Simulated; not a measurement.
# Changing one interface of Cd/AlN/Cd, part 3 of 3

Aim: how does a layer inserted at one face change the conductance of Cd/AlN/Cd? Both electrodes are Cd hcp(0001); the barrier is AlN zinc blende(111) (whole bilayers). In the first transport cell, after relaxation, the nearest pair of electrode and barrier is Cd–N at 2.76 Å, at a slant, at the lower face and Cd–Al at 3.12 Å, at a slant, at the upper one. Added layers are forced onto the same net, whatever their own spacing. All share a net of side 3.071 Å, which strains the lower electrode by +1.4 % and the barrier by -1.3 %, against typed lattice constants near PBE's. The first steps treat the bulk electrodes alone.

PBE DFT, plane waves, PAW files (the session's first sound run).

So far, transmission at the Fermi level (a spin, zone mean): step 4 (transmission over a wide range of energy, inserted clean, atomic planes in the …) 0.00720; step 5 (conductance on a fine mesh, inserted clean, atomic planes in the barrier 6) 0.00753; step 7 (T(E) of the junction, inserted 1 monolayer of Ta at the left face, gap between …) 0.00182; step 8 (conductance, inserted 1 monolayer of Ta at the left face, gap between the …) 0.00285. Also channels of the lower lead: step 4 0.660; step 5 0.706.

### 9. Relaxation, 16 atoms, spin collinear, start atoms

This step: PBE DFT, plane waves, PAW files.

System of this step: Cd/2 monolayer of Ni/AlN/Cd. The cell holds 16 atoms: 8 Cd, 2 Ni, 3 N and 3 Al. Its edges and angles: a = 3.071 Å, b = 3.071 Å, c = 45.703 Å, α = 90.0°, β = 90.0°, γ = 120.0°. Vacuum lies along c.

File input.yaml:

```yaml
crystal:
  lattice:
    - [3.071, 0.0, 0.0]
    - [-1.5355, 2.659564015, 0.0]
    - [0.0, 0.0, 45.7033010385]
  atoms:
    - { symbol: Cd, position: [0.33333333, 0.66666667, 0.1750420608] }
    - { symbol: Cd, position: [0.0, 0.0, 0.2368101363] }
    - { symbol: Cd, position: [0.33333333, 0.66666667, 0.2985782119] }
    - { symbol: Cd, position: [0.0, 0.0, 0.3603462874] }
    - { symbol: Ni, position: [0.33333333, 0.66666667, 0.4057667703], spin: 0.7 }
    - { symbol: Ni, position: [0.0, 0.0, 0.4448361583], spin: 0.7 }
    - { symbol: "N", position: [0.33333333, 0.66666667, 0.4689044417] }
    - { symbol: Al, position: [0.66666667, 0.33333333, 0.4829261712] }
    - { symbol: "N", position: [0.66666667, 0.33333333, 0.52499136] }
    - { symbol: Al, position: [0.0, 0.0, 0.5390130896] }
    - { symbol: "N", position: [0.0, 0.0, 0.5810782784] }
    - { symbol: Al, position: [0.33333333, 0.66666667, 0.5951000079] }
    - { symbol: Cd, position: [0.66666667, 0.33333333, 0.6396537126] }
    - { symbol: Cd, position: [0.0, 0.0, 0.7014217881] }
    - { symbol: Cd, position: [0.66666667, 0.33333333, 0.7631898637] }
    - { symbol: Cd, position: [0.0, 0.0, 0.8249579392] }
magnetization:
  spin_polarized: true
kpoints:
  mp_grid: { grid: [8, 8, 1] }
scf:
  occupations: { method: fermi_dirac, width: 0.1 }
  max_iter: 150
hamiltonian:
  xc: pbe
efield:
  axis: 3
  dipole_correction: true
relax:
  f_tol: 0.04
  max_steps: 60
output:
  forces: true
```

Run with:

```bash
$ dft run input.yaml --threads 4 --pin off --max-ram 10240MiB --backend cpu --events-out ev --progress --plain --runs-dir out
```

The job ended after 5.7 min (4 threads of Intel Xeon at 2.50GHz (Skylake/Cascade Lake), shared host; peak memory 1.7 GiB).

Step by step:

```csv
step,energy less that of the first step (eV),largest force component (eV/Å)
1,0.0000,2.2446
2,-0.4783,1.6600
3,-0.8218,0.8174
4,-0.9057,0.5142
5,-0.9201,0.1022
6,-0.9206,0.0986
7,-0.9209,0.0069
```

The run keeps the 6 symmetry operations that it works with, so distortions that break them were not tested.

The atoms that moved most (Å):

```csv
atom,dx,dy,dz,length
Cd13,0.000,0.000,0.509,0.509
Ni6,0.000,0.000,-0.447,0.447
Ni5,0.000,0.000,-0.316,0.316
Cd4,0.000,0.000,-0.292,0.292
Cd14,0.000,0.000,0.277,0.277
Cd1,0.000,0.000,0.124,0.124
Cd3,0.000,0.000,-0.101,0.101
Cd2,0.000,0.000,0.099,0.099
```

The largest force component on a free atom ends at 0.0069 eV/Å. At one or more of this run's solves the program warned of density in the dipole ramp over its bound, where dipole, forces and levels can be off.

### 10. Transmission over a wide range of energy, inserted 2 monolayer of Ni at the left face, gap between the electrodes 13.57 Å

This step: PBE DFT, plane waves, PAW files; ballistic transmission by layer matching between semi-infinite leads.

System of this step: Cd/2 monolayer of Ni/AlN/Cd. The cell holds 30 atoms: 22 Cd, 2 Ni, 3 N and 3 Al. Its edges and angles: a = 3.071 Å, b = 3.071 Å, c = 85.026 Å, α = 90.0°, β = 90.0°, γ = 120.0°. Regions: left electrode, 11 atoms (11 Cd); barrier, 8 atoms (2 Ni, 3 N and 3 Al); right electrode, 11 atoms (11 Cd). Vacuum lies along c.

File input.yaml:

```yaml
crystal:
  lattice:
    - [3.071, 0.0, 0.0]
    - [-1.5355, 2.659564015, 0.0]
    - [0.0, 0.0, 85.0256247073]
  atoms:
    - { symbol: Cd, position: [0.0, 0.0, 0.082328122] }
    - { symbol: Cd, position: [0.33333333, 0.66666667, 0.1164593906] }
    - { symbol: Cd, position: [0.0, 0.0, 0.1505906592] }
    - { symbol: Cd, position: [0.33333333, 0.66666667, 0.1847219278] }
    - { symbol: Cd, position: [0.0, 0.0, 0.2188531965] }
    - { symbol: Cd, position: [0.33333333, 0.66666667, 0.2529844651] }
    - { symbol: Cd, position: [0.0, 0.0, 0.2871157337] }
    - { symbol: Cd, position: [0.33333333, 0.66666667, 0.3212470024] }
    - { symbol: Cd, position: [0.0, 0.0, 0.355378271] }
    - { symbol: Cd, position: [0.33333333, 0.66666667, 0.3895095396] }
    - { symbol: Cd, position: [0.0, 0.0, 0.4204685038] }
    - { symbol: Ni, position: [0.33333333, 0.66666667, 0.444595623], spin: 0.7 }
    - { symbol: Ni, position: [0.0, 0.0, 0.464058939], spin: 0.7 }
    - { symbol: "N", position: [0.33333333, 0.66666667, 0.482496461] }
    - { symbol: Al, position: [0.66666667, 0.33333333, 0.4899366719] }
    - { symbol: "N", position: [0.66666667, 0.33333333, 0.5124638149] }
    - { symbol: Al, position: [0.0, 0.0, 0.5199667714] }
    - { symbol: "N", position: [0.0, 0.0, 0.5424915322] }
    - { symbol: Al, position: [0.33333333, 0.66666667, 0.5503401734] }
    - { symbol: Cd, position: [0.66666667, 0.33333333, 0.5800245466] }
    - { symbol: Cd, position: [0.0, 0.0, 0.6104904604] }
    - { symbol: Cd, position: [0.66666667, 0.33333333, 0.644621729] }
    - { symbol: Cd, position: [0.0, 0.0, 0.6787529976] }
    - { symbol: Cd, position: [0.66666667, 0.33333333, 0.7128842663] }
    - { symbol: Cd, position: [0.0, 0.0, 0.7470155349] }
    - { symbol: Cd, position: [0.66666667, 0.33333333, 0.7811468035] }
    - { symbol: Cd, position: [0.0, 0.0, 0.8152780722] }
    - { symbol: Cd, position: [0.66666667, 0.33333333, 0.8494093408] }
    - { symbol: Cd, position: [0.0, 0.0, 0.8835406094] }
    - { symbol: Cd, position: [0.66666667, 0.33333333, 0.917671878] }
magnetization:
  spin_polarized: true
kpoints:
  mp_grid: { grid: [12, 12, 1] }
scf:
  occupations: { method: fermi_dirac, width: 0.1 }
  max_iter: 150
hamiltonian:
  xc: pbe
output:
  transmission:
    kmesh: [12, 12]
    e_range: [-2.5, 2.5]
    de: 0.1
    leads: [[4, 6], [24, 26]]
  dos: { projected: true, e_range: [-6, 5], de: 0.05 }
  write_potential: true
  write_density: true
  volumetric_format: npy
```

It took 20 min on 4 threads; peak memory 7.2 GiB; 74 min of CPU time.

Each spin. Table of transmission, zone mean by energy, zero at the Fermi level:

```csv
energy (eV),"transmission, up","transmission, down"
-2.50,0.0311,0.0393
-2.40,0.0176,0.0412
-2.20,0.0272,0.0134
-2.10,0.0974,0.0233
-2.00,0.0177,0.0236
-1.80,0.0418,0.0602
-1.70,0.0984,0.0319
-1.60,0.0804,0.0165
-1.40,0.0190,0.00923
-1.30,0.0209,0.0205
-1.10,0.0104,0.0357
-1.00,0.0663,0.0143
-0.90,0.0219,0.00754
-0.70,0.00428,0.00468
-0.60,0.00646,0.00538
-0.50,0.00698,0.00640
-0.30,0.00584,0.00304
-0.20,0.00530,0.00971
-0.10,0.00521,0.0182
0.00,0.00484,0.00863
0.10,0.00450,0.0290
0.20,0.00482,0.00846
0.30,0.00464,0.00899
0.50,0.00462,0.0171
0.60,0.00339,0.0100
0.70,0.00354,0.00786
0.90,0.00568,0.00858
1.00,0.00648,0.0106
1.10,0.00691,0.0117
1.30,0.0100,0.0112
1.40,0.0142,0.0137
1.60,0.0283,0.0245
1.70,0.0431,0.0291
1.80,0.0723,0.0363
2.00,0.0912,0.0982
2.10,0.0971,0.108
2.20,0.116,0.113
2.40,0.157,0.153
2.50,0.162,0.155
```

At the Fermi level the transmission is 0.0048 (up) and 0.0086 (down), as a zone mean for one spin on this coarse mesh. In the worse lead the potential repeats within 33 meV, which the program flags as too much for a lead, so G carries that doubt.

### 11. Conductance, inserted 2 monolayer of Ni at the left face, gap between the electrodes 13.57 Å

input.yaml, as its differences from that of step 10:

```diff
@@ -47,9 +47,5 @@
   transmission:
-    kmesh: [12, 12]
-    e_range: [-2.5, 2.5]
-    de: 0.1
+    kmesh: [30, 30]
+    e_range: [-0.26, 0.27]
+    de: 0.0375
     leads: [[4, 6], [24, 26]]
-  dos: { projected: true, e_range: [-6, 5], de: 0.05 }
-  write_potential: true
-  write_density: true
-  volumetric_format: npy
```

It took 23 min on 4 threads; peak memory 7.2 GiB.

G = 8.5e12 S/m² (1/G = 0.117 Ω µm²), 1.3 times the clean junction, a change inside the error estimates. The largest error estimate is 62 %, from the leads' potential steps. In the worse lead the potential repeats within 33 meV, which the program flags as too much for a lead, so G carries that doubt.

### 12. The runs side by side

This step: Conductance with and without an inserted layer.

No new run: the results side by side.

Ladder, by row:

```csv
level,run,G (S/m²),resistance beyond half of each lead's own (Ω µm²),core seconds
clean,converged,6.67e12,0.1483,1328
1 monolayer of Ta at the left face,converged,3.01e12,0.3302,1534
2 monolayer of Ni at the left face,converged,8.53e12,0.1155,5015
```

### 13. A repeat with changed settings

This step: PBE DFT, plane waves, PAW files; ballistic transmission by layer matching between semi-infinite leads; changed: magnetization = {"spin_polarized": true}, scf.n_extra_bands = 32.

System of this step: Cd/AlN/Cd. The cell holds 28 atoms: 22 Cd, 3 N and 3 Al. Cell: a = 3.071 Å, b = 3.071 Å, c = 82.122 Å, α = 90.0°, β = 90.0°, γ = 120.0°. Regions: left electrode, 11 atoms (11 Cd); barrier, 6 atoms (3 N and 3 Al); right electrode, 11 atoms (11 Cd). Vacuum lies along c.

This run repeats an earlier one, its twin (the spectrum run, 6 atomic planes between the electrodes, clean), with three settings changed (starting moments or atoms, scf.n_extra_bands, magnetization.spin_polarized; files written aside). It is meant to test how the run responds, whether the numerical route changes the result or only the time and whether spin polarisation matters. Where the input is shown as a difference, that is against the step before, not the twin.

File input.yaml:

```yaml
crystal:
  lattice:
    - [3.071, 0.0, 0.0]
    - [-1.5355, 2.659564015, 0.0]
    - [0.0, 0.0, 82.1220891909]
  atoms:
    - { symbol: Cd, position: [0.0, 0.0, 0.085238942], spin: 4.0 }
    - { symbol: Cd, position: [0.33333333, 0.66666667, 0.120576967], spin: 0.5 }
    - { symbol: Cd, position: [0.0, 0.0, 0.1559149919], spin: -0.5 }
    - { symbol: Cd, position: [0.33333333, 0.66666667, 0.1912530169], spin: 2.0 }
    - { symbol: Cd, position: [0.0, 0.0, 0.2265910419], spin: -2.0 }
    - { symbol: Cd, position: [0.33333333, 0.66666667, 0.2619290668], spin: 2.0 }
    - { symbol: Cd, position: [0.0, 0.0, 0.2972670918], spin: 0.5 }
    - { symbol: Cd, position: [0.33333333, 0.66666667, 0.3326051167], spin: 0.5 }
    - { symbol: Cd, position: [0.0, 0.0, 0.3679431417], spin: -2.0 }
    - { symbol: Cd, position: [0.33333333, 0.66666667, 0.4032811666], spin: 1.0 }
    - { symbol: Cd, position: [0.0, 0.0, 0.4380902723], spin: 2.0 }
    - { symbol: "N", position: [0.33333333, 0.66666667, 0.4638568436], spin: -2.0 }
    - { symbol: Al, position: [0.66666667, 0.33333333, 0.4712172544], spin: -2.0 }
    - { symbol: "N", position: [0.66666667, 0.33333333, 0.4948842731], spin: -4.0 }
    - { symbol: Al, position: [0.0, 0.0, 0.5022948852], spin: -1.0 }
    - { symbol: "N", position: [0.0, 0.0, 0.5259421085], spin: 4.0 }
    - { symbol: Al, position: [0.33333333, 0.66666667, 0.5337181547], spin: 2.0 }
    - { symbol: Cd, position: [0.66666667, 0.33333333, 0.5649396569], spin: -1.0 }
    - { symbol: Cd, position: [0.0, 0.0, 0.5967188334], spin: -4.0 }
    - { symbol: Cd, position: [0.66666667, 0.33333333, 0.6320568583], spin: -0.5 }
    - { symbol: Cd, position: [0.0, 0.0, 0.6673948833], spin: 1.0 }
    - { symbol: Cd, position: [0.66666667, 0.33333333, 0.7027329082], spin: 2.0 }
    - { symbol: Cd, position: [0.0, 0.0, 0.7380709332], spin: 4.0 }
    - { symbol: Cd, position: [0.66666667, 0.33333333, 0.7734089581], spin: 1.0 }
    - { symbol: Cd, position: [0.0, 0.0, 0.8087469831], spin: -2.0 }
    - { symbol: Cd, position: [0.66666667, 0.33333333, 0.8440850081], spin: 2.0 }
    - { symbol: Cd, position: [0.0, 0.0, 0.879423033], spin: 2.0 }
    - { symbol: Cd, position: [0.66666667, 0.33333333, 0.914761058], spin: -2.0 }
kpoints:
  mp_grid: { grid: [12, 12, 1] }
scf:
  occupations: { method: fermi_dirac, width: 0.1 }
  max_iter: 150
  n_extra_bands: 32
hamiltonian:
  xc: pbe
output:
  transmission:
    kmesh: [12, 12]
    e_range: [-2.5, 2.5]
    de: 0.1
    leads: [[4, 6], [22, 24]]
  dos: { projected: true, e_range: [-6, 5], de: 0.05 }
  write_potential: true
  write_density: true
  volumetric_format: npy
magnetization:
  spin_polarized: true
```

Elapsed: 0.17 s, on 4 threads; peak memory 0.089 GiB.

The program refused the input before any cycle.

The program's message: “Error: inconsistent input (output.transmission.leads, crystal): the sites of the lead [4, 6] differ in their species, or no multiple of their step up to half the cell repeats the moments and Hubbard p …”

### 14. Outcome

```
conductance, clean                              : 6.7e12 S/m²
conductance, 1 monolayer of Ta at the left face : 3.0e12 S/m²
conductance, 2 monolayer of Ni at the left face : 8.5e12 S/m²
```

In words: With 1 monolayer of Ta at the left face the conductance is 0.45 times that of the clean junction. With 2 monolayer of Ni at the left face the conductance is 1.3 times that of the clean junction, a change inside the error estimates. The program's largest error estimate on these conductances is 72 %, from the leads' potential steps, in the run that gave 3.0e12 S/m². In 3 of these 3 runs a lead's potential steps by more than 25 meV, which the program flags as too much. No spin-orbit coupling, phonons, disorder or image charges enter; the interfaces are ordered, one cell wide and lattice-matched by strain. Semilocal gaps are too small, which can bring a band edge of the barrier nearer to the Fermi level than it is.

[Logs are printed without paths, hosts, clocks, repeated set-up lines and the standing remarks that a program may print on its own settings, such as how far it seeks lower states.]

[Hosts, paths, dates, database ids (printed as entryN), source tags and the programs' standing remarks are cut or masked in the printed files.]
